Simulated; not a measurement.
# I on W(100): change of the work function, part 2 of 3

Wanted: Δφ(θ) for I/W(100), starting from the hollow site.

Plane-wave DFT, PBE, built-in PAW.

So far, work function, upper face (eV): step 2 (the clean slab) 4.14.

### Step 3. Adsorbate added, k-mesh 6×6×1, coverage 0.25 ML

System of this step: W20I (I/W(100)). The cell holds 21 atoms: 20 W and 1 I. Its edges and angles: a = 6.320 Å, b = 6.320 Å, c = 26.383 Å, α = 90.0°, β = 90.0°, γ = 90.0°. Vacuum lies along c.

The clean slab as it ended is repeated in the plane and the adsorbate is set on one face; the cell's size fixes the coverage, and the k-mesh shrinks with it to keep the sampling density about even. Adsorbate and upper layers relax, since the dipole depends on the height.

The input, input.yaml:

```yaml
crystal:
  lattice:
    - [6.32, 0.0, 0.0]
    - [0.0, 6.32, 0.0]
    - [0.0, 0.0, 26.3834061922]
  atoms:
    - { symbol: W, position: [0.0, 0.0, 0.3411235052] }
    - { symbol: W, position: [0.25, 0.25, 0.4010096316] }
    - { symbol: W, position: [0.0, 0.0, 0.4608642446] }
    - { symbol: W, position: [0.25, 0.25, 0.5231995379] }
    - { symbol: W, position: [0.0, 0.0, 0.5774162066] }
    - { symbol: W, position: [0.0, 0.5, 0.3411235052] }
    - { symbol: W, position: [0.25, 0.75, 0.4010096316] }
    - { symbol: W, position: [0.0, 0.5, 0.4608642446] }
    - { symbol: W, position: [0.25, 0.75, 0.5231995379] }
    - { symbol: W, position: [0.0, 0.5, 0.5774162066] }
    - { symbol: W, position: [0.5, 0.0, 0.3411235052] }
    - { symbol: W, position: [0.75, 0.25, 0.4010096316] }
    - { symbol: W, position: [0.5, 0.0, 0.4608642446] }
    - { symbol: W, position: [0.75, 0.25, 0.5231995379] }
    - { symbol: W, position: [0.5, 0.0, 0.5774162066] }
    - { symbol: W, position: [0.5, 0.5, 0.3411235052] }
    - { symbol: W, position: [0.75, 0.75, 0.4010096316] }
    - { symbol: W, position: [0.5, 0.5, 0.4608642446] }
    - { symbol: W, position: [0.75, 0.75, 0.5231995379] }
    - { symbol: W, position: [0.5, 0.5, 0.5774162066] }
    - { symbol: I, position: [0.25, 0.25, 0.6588764948] }
kpoints:
  mp_grid: { grid: [6, 6, 1] }
hamiltonian:
  xc: pbe
scf:
  occupations: { method: fermi_dirac, width: 0.1 }
  convergence: { dr2_threshold: 1.0e-08 }
efield:
  axis: 3
  dipole_correction: true
  ramp_position: 0.97
  ramp_width: 0.06
relax:
  f_tol: 0.02
  max_steps: 60
  constraints: [{ sites: [0, 1, 5, 6, 10, 11, 15, 16] }]
output:
  dos: { projected: true, e_range: [-8, 4] }
  write_potential: true
  write_density: true
  volumetric_format: npy
  elf: true
```

On the command line:

```
> dft run input.yaml --threads 4 --pin off --max-ram 6144MiB --backend cpu --events-out ev --progress --plain --runs-dir out
```

Numbers of over 12 decimals in the logs are rounded to 6 here.

What it wrote:

```text
[...]
Crystal: 21 atoms, lattice volume = 1053.817 Å³
Basis set: ecut = 420 eV, 20621 PW (Γ), exchange–correlation on 90×90×360 points (8 copies of the dense FFT grid, shifted against one another)
Bands: 179, of which v1, the nominal top of the filled ones, is band 149 counted from 1 (148 counted from 0)
Symmetry: 8 space group operations
[...]
k-points: 10 of 36
[...]
SCF iter   1: F=—  HF=-215191.709005 eV  |F-HF|=—  |Δ(HF+E_count)|=         —  Δρ=6.02e-3  dr2=1.51e0  ethr=1.77e-3  p=0.092 e·Å  D=1.58e-2 V/Å  ΔV_dip=-0.42 eV  dr2_dipole=3.60e-1  V_vac-E_F(+/−)=3.92/4.34 eV  ⟨swp⟩=10.1  Hψ=8989  notcnv=0
[...]
SCF iter  11: F=-215191.596653 eV  HF=-215191.596653 eV  |F-HF|=1.75e-9  |Δ(HF+E_count)|=   7.01e-9  Δρ=2.90e-7  dr2=2.67e-9  ethr=3.37e-12  p=0.040 e·Å  D=6.88e-3 V/Å  ΔV_dip=-0.18 eV  dr2_dipole=2.82e-11  V_vac-E_F(+/−)=4.07/4.25 eV  ⟨swp⟩=10.5  Hψ=12270  notcnv=0
SCF 1 converged in 11 iterations: F = -215191.596653 eV  dr2 = 2.67e-9
[...]
relax step   1: F+E_penalty+E_count = -215191.59665339 eV  Δ(F+E_penalty+E_count) = +0.000e0 eV  max|allowed force component| = 9.594e-1 eV/Å  Δτ_max = 0.0000 Å  (11 SCF iters, accepted)
[...]
iter 1 solved again at ethr=9.35e-4 eV; its pass at ethr=3.10e-3 eV (dr2=2.78e0 eV) is discarded
[...]
SCF iter  11: F=-215191.719491 eV  HF=-215191.719491 eV  |F-HF|=4.37e-9  |Δ(HF+E_count)|=   1.34e-8  Δρ=2.89e-7  dr2=1.71e-9  ethr=3.37e-12  p=0.076 e·Å  D=1.30e-2 V/Å  ΔV_dip=-0.34 eV  dr2_dipole=4.42e-13  V_vac-E_F(+/−)=3.89/4.24 eV  ⟨swp⟩=11.6  Hψ=13251  notcnv=0
SCF 2 converged in 11 iterations: F = -215191.719491 eV  dr2 = 1.71e-9
relax step   2: F+E_penalty+E_count = -215191.71949073 eV  Δ(F+E_penalty+E_count) = -1.228e-1 eV  max|allowed force component| = 1.850e0 eV/Å  Δτ_max = 0.1945 Å  (11 SCF iters, accepted)
SCF iter   1: F=—  HF=-215191.855910 eV  |F-HF|=—  |Δ(HF+E_count)|=         —  Δρ=3.46e-3  dr2=9.64e-1  ethr=1.64e-3  p=0.076 e·Å  D=1.30e-2 V/Å  ΔV_dip=-0.34 eV  dr2_dipole=2.31e-1  V_vac-E_F(+/−)=3.90/4.25 eV  ⟨swp⟩=4.0  Hψ=3506  notcnv=0
[...]
SCF iter  10: F=-215191.823106 eV  HF=-215191.823106 eV  |F-HF|=5.15e-9  |Δ(HF+E_count)|=   4.66e-9  Δρ=2.17e-7  dr2=8.15e-10  ethr=3.37e-12  p=0.079 e·Å  D=1.35e-2 V/Å  ΔV_dip=-0.36 eV  dr2_dipole=6.68e-11  V_vac-E_F(+/−)=3.88/4.24 eV  ⟨swp⟩=10.9  Hψ=12741  notcnv=0
SCF 3 converged in 10 iterations: F = -215191.823106 eV  dr2 = 8.15e-10
relax step   3: F+E_penalty+E_count = -215191.82310628 eV  Δ(F+E_penalty+E_count) = -1.036e-1 eV  max|allowed force component| = 3.587e-1 eV/Å  Δτ_max = 0.0840 Å  (10 SCF iters, accepted)
[...]
relax step   4: F+E_penalty+E_count = -215191.83310289 eV  Δ(F+E_penalty+E_count) = -9.997e-3 eV  max|allowed force component| = 2.309e-1 eV/Å  Δτ_max = 0.0453 Å  (10 SCF iters, accepted)
[...]
relax step   5: F+E_penalty+E_count = -215191.84361796 eV  Δ(F+E_penalty+E_count) = -1.052e-2 eV  max|allowed force component| = 5.682e-2 eV/Å  Δτ_max = 0.0254 Å  (9 SCF iters, accepted)
SCF iter   1: F=—  HF=-215191.846220 eV  |F-HF|=—  |Δ(HF+E_count)|=         —  Δρ=6.00e-4  dr2=2.05e-2  ethr=1.58e-5  p=0.080 e·Å  D=1.37e-2 V/Å  ΔV_dip=-0.36 eV  dr2_dipole=3.61e-3  V_vac-E_F(+/−)=3.88/4.24 eV  ⟨swp⟩=2.0  Hψ=3037  notcnv=0
[...]
SCF iter   8: F=-215191.844636 eV  HF=-215191.844636 eV  |F-HF|=2.47e-9  |Δ(HF+E_count)|=   1.01e-8  Δρ=4.40e-7  dr2=8.76e-9  ethr=3.37e-12  p=0.081 e·Å  D=1.39e-2 V/Å  ΔV_dip=-0.37 eV  dr2_dipole=5.38e-10  V_vac-E_F(+/−)=3.87/4.24 eV  ⟨swp⟩=12.0  Hψ=13949  notcnv=0
SCF 6 converged in 8 iterations: F = -215191.844636 eV  dr2 = 8.76e-9
relax step   6: F+E_penalty+E_count = -215191.84463634 eV  Δ(F+E_penalty+E_count) = -1.018e-3 eV  max|allowed force component| = 1.472e-2 eV/Å  Δτ_max = 0.0091 Å  (8 SCF iters, accepted)
NSCF: frozen V_eff on 10 k-points
[...]
SCF converged after 8 iterations
Free energy (F): -215191.844636 eV
[...]
Internal energy: -215191.184139 eV  (E = F + TS)
E sigma→0 (E₀):  -215191.514388 eV
Entropy (-TS):   -0.660497 eV (-31.452 meV/atom)
Fermi energy:    4.455321 eV
Dipole field:    D = 0.013916 V/Å  (p = 0.081043 e·Å, saw-weighted, corrected)
Work function:   Φ+ = 3.8708 eV   Φ− = 4.2380 eV
[...]
--- Forces (eV/Å), atoms counted from 1 ---
  atom   1  W      0.04594010     0.04594010     1.23474525
  atom   2  W     -0.00000000     0.00000000    -1.33235312
  atom   3  W     -0.00383156    -0.00383156     0.01172053
  atom   4  W     -0.00000000     0.00000000    -0.01472002
  atom   5  W     -0.00075764    -0.00075764    -0.00634151
  atom   6  W      0.04594010    -0.04594010     1.23474525
  atom   7  W     -0.00000000    -0.00000000    -1.23100011
  atom   8  W     -0.00383156     0.00383156     0.01172053
  atom   9  W     -0.00000000    -0.00000000    -0.00977025
  atom  10  W     -0.00075764     0.00075764    -0.00634151
  atom  11  W     -0.04594010     0.04594010     1.23474525
  atom  12  W     -0.00000000     0.00000000    -1.23100011
  atom  13  W      0.00383156    -0.00383156     0.01172053
  atom  14  W     -0.00000000     0.00000000    -0.00977025
  atom  15  W      0.00075764    -0.00075764    -0.00634151
  atom  16  W     -0.04594010    -0.04594010     1.23474525
  atom  17  W     -0.00000000    -0.00000000    -1.11808908
  atom  18  W      0.00383156     0.00383156     0.01172053
  atom  19  W     -0.00000000     0.00000000    -0.00699218
  atom  20  W      0.00075764     0.00075764    -0.00634151
  atom  21  I     -0.00000000     0.00000000    -0.00689084
  max |Σ_I F_I| component: 8.89e-5 eV/Å
--- Band table (eV; the first three rows and the last of 10) ---
  k-point 0: bands = [... 145 lower, 4.4600, 4.4600, 4.4647, 4.5289, 4.5466, 4.5466, 4.6714, 5.3211, ... 26 higher]
  k-point 1: bands = [... 145 lower, 4.2551, 4.3498, 4.5190, 4.5755, 4.5783, 4.8427, 4.9861, 5.1803, ... 26 higher]
  k-point 2: bands = [... 145 lower, 4.2742, 4.3466, 4.5163, 4.6992, 4.7303, 4.8192, 4.8289, 4.9030, ... 26 higher]
  k-point 9: bands = [... 145 lower, 4.1663, 4.1663, 4.2251, 4.2317, 4.2317, 4.2336, 4.2768, 4.5696, ... 26 higher]
--- Relaxed structure (6 steps of the walk, 6 accepted, 0 SCFs on fresh bases) ---
  F+E_penalty+E_count = -215191.84463634 eV   max|allowed force component| = 1.472e-2 eV/Å
  atoms:
    - { symbol: W, position: [0.0, 0.0, 0.3411235052] }
    - { symbol: W, position: [0.250000, 0.250000, 0.4010096316] }
    - { symbol: W, position: [-0.00244759, -0.00244759, 0.461036] }
    - { symbol: W, position: [0.250000, 0.250000, 0.519163] }
    - { symbol: W, position: [0.015202, 0.015202, 0.578586] }
    - { symbol: W, position: [0.0, 0.500000, 0.3411235052] }
    - { symbol: W, position: [0.250000, 0.75, 0.4010096316] }
    - { symbol: W, position: [-0.00244759, 0.502448, 0.461036] }
    - { symbol: W, position: [0.250000, 0.75, 0.522966] }
    - { symbol: W, position: [0.015202, 0.484798, 0.578586] }
    - { symbol: W, position: [0.500000, 0.0, 0.3411235052] }
    - { symbol: W, position: [0.75, 0.250000, 0.4010096316] }
    - { symbol: W, position: [0.502448, -0.00244759, 0.461036] }
    - { symbol: W, position: [0.75, 0.250000, 0.522966] }
    - { symbol: W, position: [0.484798, 0.015202, 0.578586] }
    - { symbol: W, position: [0.500000, 0.500000, 0.3411235052] }
    - { symbol: W, position: [0.75, 0.75, 0.4010096316] }
    - { symbol: W, position: [0.502448, 0.502448, 0.461036] }
    - { symbol: W, position: [0.75, 0.75, 0.525740] }
    - { symbol: W, position: [0.484798, 0.484798, 0.578586] }
    - { symbol: I, position: [0.250000, 0.250000, 0.657433] }
```

The job ended after 6.1 min (4 threads of Arm Neoverse V2, shared host; peak memory 4.4 GiB).

The steps of the relaxation:

```tsv
step	energy less that of the first step (eV)	largest force component (eV/Å)
1	0.0000	0.9594
2	-0.1228	1.8495
3	-0.2265	0.3587
4	-0.2365	0.2309
5	-0.2470	0.0568
6	-0.2480	0.0147
```

The run keeps the 8 symmetry operations that it works with, so distortions that break them were not tested.

The atoms that moved most (Å):

```tsv
atom	dx	dy	dz	length
W5	0.096	0.096	0.031	0.139
W10	0.096	-0.096	0.031	0.139
W15	-0.096	0.096	0.031	0.139
W20	-0.096	-0.096	0.031	0.139
W4	0.000	0.000	-0.107	0.107
W19	0.000	0.000	0.067	0.067
I21	0.000	0.000	-0.038	0.038
W18	0.015	0.015	0.005	0.022
```

The relaxed structure:

```xyz
21
Lattice="6.3200 0.0000 0.0000 0.0000 6.3200 0.0000 0.0000 0.0000 26.3834" Properties=species:S:1:pos:R:3
W     0.0000    0.0000    9.0000
W     1.5800    1.5800   10.5800
W    -0.0155   -0.0155   12.1637
W     1.5800    1.5800   13.6973
W     0.0961    0.0961   15.2651
W     0.0000    3.1600    9.0000
W     1.5800    4.7400   10.5800
W    -0.0155    3.1755   12.1637
W     1.5800    4.7400   13.7976
W     0.0961    3.0639   15.2651
W     3.1600    0.0000    9.0000
W     4.7400    1.5800   10.5800
W     3.1755   -0.0155   12.1637
W     4.7400    1.5800   13.7976
W     3.0639    0.0961   15.2651
W     3.1600    3.1600    9.0000
W     4.7400    4.7400   10.5800
W     3.1755    3.1755   12.1637
W     4.7400    4.7400   13.8708
W     3.0639    3.0639   15.2651
I     1.5800    1.5800   17.3453
```

Numbers from this step:

- energy at zero smearing: -215191.5144 eV
- work function, upper face: 3.871 eV
- work function, lower face: 4.238 eV
- dipole along the normal: 0.08104 e·Å
- step between the vacuum levels: -0.3671 eV

Running mean over 1.58 Å of the planar mean; the ramp of the sawtooth is left out. The electron's electrostatic potential energy less the Fermi level by z:

```tsv
z (Å)	electron's electrostatic potential energy less the Fermi level (eV)
3.5	4.24
4.0	4.24
4.5	4.23
5.0	4.23
5.5	4.21
6.0	4.15
6.5	3.96
7.0	3.40
7.5	1.69
8.0	-2.58
8.5	-7.99
9.0	-11.3
9.5	-12.1
10.0	-12.3
10.5	-12.5
11.0	-12.6
11.5	-12.6
12.0	-12.6
12.5	-12.4
13.0	-12.2
13.5	-12.4
14.0	-13.0
14.5	-13.4
15.0	-12.8
15.5	-10.5
16.0	-6.24
16.5	-1.67
17.0	0.670
17.5	1.39
18.0	2.14
18.5	2.87
19.0	3.53
19.5	3.79
20.0	3.85
20.5	3.87
21.0	3.87
21.5	3.87
22.0	3.87
22.5	3.87
23.0	3.87
```

The density of states has structure finer than the step of the table below, so its rows give means over 0.25 eV, whole bins alone (the curve runs from -8 to 1.98 eV). Peaks (eV: height): -5.380: 38.6, -2.980: 48.7, -2.440: 37.6, -2.350: 39.0, -2.170: 41.7, 0.960: 52.0, 1.290: 39.9.

The density of states by energy, zero at the Fermi level; means over each step:

```tsv
energy (eV)	density of states (states/eV a cell)
-7.75	1.36
-7.50	1.32
-7.25	1.44
-7.00	2.67
-6.75	3.78
-6.50	3.48
-6.25	4.63
-6.00	7.03
-5.75	9.66
-5.50	13.8
-5.25	18.1
-5.00	17.5
-4.75	15.1
-4.50	11.9
-4.25	17.2
-4.00	26.4
-3.75	20.4
-3.50	14.6
-3.25	11.2
-3.00	34.5
-2.75	26.0
-2.50	26.4
-2.25	31.4
-2.00	18.8
-1.75	25.4
-1.50	21.9
-1.25	19.7
-1.00	16.4
-0.75	16.1
-0.50	27.2
-0.25	15.2
0.00	22.3
0.25	18.1
0.50	17.0
0.75	16.0
1.00	21.2
1.25	28.0
1.50	23.7
1.75	24.6
```

Projected DOS per atom over height of the atomic layer and energy from the Fermi level. Layers: W4 W4 W4 W4 W4 I from below.

Values in states/eV, 22 rows by 6 columns, each cell a mean:
```
1.53 1.18 1.10 1.03 0.83 0.19
1.76 0.95 1.11 0.85 1.21 0.07
1.16 0.55 0.85 0.41 1.03 0.10
1.41 0.42 0.67 0.34 1.32 0.11
2.03 0.38 0.54 0.29 1.25 0.09
2.04 0.70 0.39 0.72 1.66 0.17
0.96 0.55 0.38 0.60 1.19 0.17
1.17 0.86 0.93 0.88 1.18 0.29
1.22 1.00 1.14 0.96 1.08 0.23
1.55 1.20 1.40 1.25 1.50 0.44
1.15 1.68 1.31 1.70 1.02 0.47
0.58 1.08 0.94 1.09 0.64 0.60
0.50 0.90 0.86 1.19 1.02 1.53
1.33 1.48 0.99 0.90 0.64 0.62
0.34 0.70 0.97 0.75 0.36 0.95
0.32 0.79 1.11 0.82 0.62 2.51
0.27 0.63 0.83 0.76 0.65 2.39
0.15 0.37 0.44 0.40 0.27 0.47
0.11 0.22 0.19 0.21 0.16 0.27
0.09 0.19 0.19 0.20 0.12 0.14
0.02 0.08 0.12 0.09 0.03 0.02
0.02 0.08 0.12 0.08 0.03 0.02
```
Columns: height of the atomic layer (Å) from 9 to 17.3 (not evenly spaced); rows upwards: energy from the Fermi level (eV) from -7.96 to 1.95.

Electrostatic potential energy in the ca plane at fractional y = 0.250, with atoms of W and I within 0.2 Å of it. With pseudopotentials it is smooth inside the atoms' cores, unlike the true potential.

Ten even steps from '0' (-58 eV) to '9' (9 eV), each cell a mean:
```
99999988999999988999999999999999999999999999
99998766789998766899999999999999999999999999
99997311479986312589999999999999999999999999
99985100269984000279999999999999999999999999
99985100269984000279999999999999999999999999
99997312479986312589999999999999999999999999
99998766789998766899999999999999999999999999
99999988999999989999999999999999999999999999
99999999999999999999999999999999999999999999
99999878899998878999999887899999999999999999
99998534689987434789998766679999999999999999
99986100379974001589997689868999999999999999
99985000168973000389997699967999999999999999
99986200379974101589997689868999999999999999
99998534689987435789998766679999999999999999
99999888899998878999999887899999999999999999
99999999999999999999999999999999999999999999
```
Columns run along c (16.0 Å, from fractional 0.31 to 0.92 of the cell; values clipped at the 3rd and 97th percentile), rows up along a (6.3 Å). Atoms in or near the plane, at fractional coordinates: W at (0.40, 0.25), W at (0.52, 0.25), W at (0.40, 0.75), W at (0.52, 0.75), I at (0.66, 0.25).

Valence density in the ca plane at fractional y = 0.250, with atoms of W and I within 0.2 Å of it. It is the smooth field of the valence electrons, not physical close to the nuclei.

Values in e/Å³, 9 rows by 16 columns, each cell a mean:
```
 0  0  1  0  0  1  0  0  0  0  0  0  0  0  0  0
 0  1  4  1  0  4  2  0  0  0  0  0  0  0  0  0
 0  1  5  1  1  4  2  0  0  0  0  0  0  0  0  0
 0  0  1  0  0  1  1  0  0  0  0  0  0  0  0  0
 0  0  0  0  0  0  0  0  0  0  0  0  0  0  0  0
 0  1  2  0  0  2  1  0  1  2  0  0  0  0  0  0
 0  1  5  1  1  5  2  0  3 11  0  0  0  0  0  0
 0  1  3  1  0  3  1  0  1  3  0  0  0  0  0  0
 0  0  0  0  0  0  0  0  0  0  0  0  0  0  0  0
```
Columns run along c (16.0 Å, from fractional 0.31 to 0.92 of the cell), rows up along a (6.3 Å). Atoms in or near the plane, at fractional coordinates: W at (0.40, 0.25), W at (0.52, 0.25), W at (0.40, 0.75), W at (0.52, 0.75), I at (0.66, 0.25).

ELF in the ca plane at fractional y = 0.250, with atoms of W and I within 0.2 Å of it. It is the smooth field of the valence electrons, not physical close to the nuclei.

Ten even steps from '0' (0.00) to '9' (0.80), each cell a mean:
```
45555323455555323566554333332100000000000000
45554333345653333356654211100000000000000000
45543777634534777535653210000000000000000000
45424835733425735723553210000000000000000000
45424835733425736723553210000000000000000000
45543777634534777535653210000000000000000000
45554333345653333356654211100000000000000000
45555423455555323566554333332100000000000000
55555434565555434665544577776421000000000000
45554212355553212465435788898742000000000000
45543566435543565355336776789963100000000000
45433867734426758523336643589974200000000000
45424724733326516523236535379985200000000000
45533867734426768533336643589974200000000000
45553465435543565355336776789863100000000000
45554222355553212465435788898742000000000000
55555444565555444665544567775421000000000000
```
Columns run along c (16.0 Å, from fractional 0.31 to 0.92 of the cell), rows up along a (6.3 Å). Atoms in or near the plane, at fractional coordinates: W at (0.40, 0.25), W at (0.52, 0.25), W at (0.40, 0.75), W at (0.52, 0.75), I at (0.66, 0.25).

The relaxation took 6 steps and lowered the energy by 0.25 eV; the largest force on the free atoms ends at 0.015 eV/Å.

By hand: a sheet of dipoles makes a step −p/(ε₀A) in the electron's potential. With e/ε₀ = 180.95 V·Å, p = 0.08104 e·Å and A = 39.94 Å², that is −180.95 × (0.08104) / 39.94 = -0.367 eV, and the two vacuum levels of the run differ by -0.367 eV.

The covered face has 3.87 eV, -0.27 eV against the clean one; the bare back face has moved by -0.01 eV, a measure of how thin the slab is.

(Continued in part 3 of 3.)

[Logs are printed without paths, hosts, clocks, repeated set-up lines and the standing remarks that a program may print on its own settings, such as how far it seeks lower states.]

[Hosts, paths, dates, database ids (printed as entryN), source tags and the programs' standing remarks are cut or masked in the printed files.]

[Maps of the electrostatic potential energy from the program leave out the sawtooth potential of an applied field or a dipole correction, so their vacuum need not be flat; planar profiles and work functions include it.]

[The density of states shown here was stored with 400 of the rows of the run's finer table, so its peaks can read low, often by over a quarter, or be missed, and its means over a window can be off by a tenth or more.]
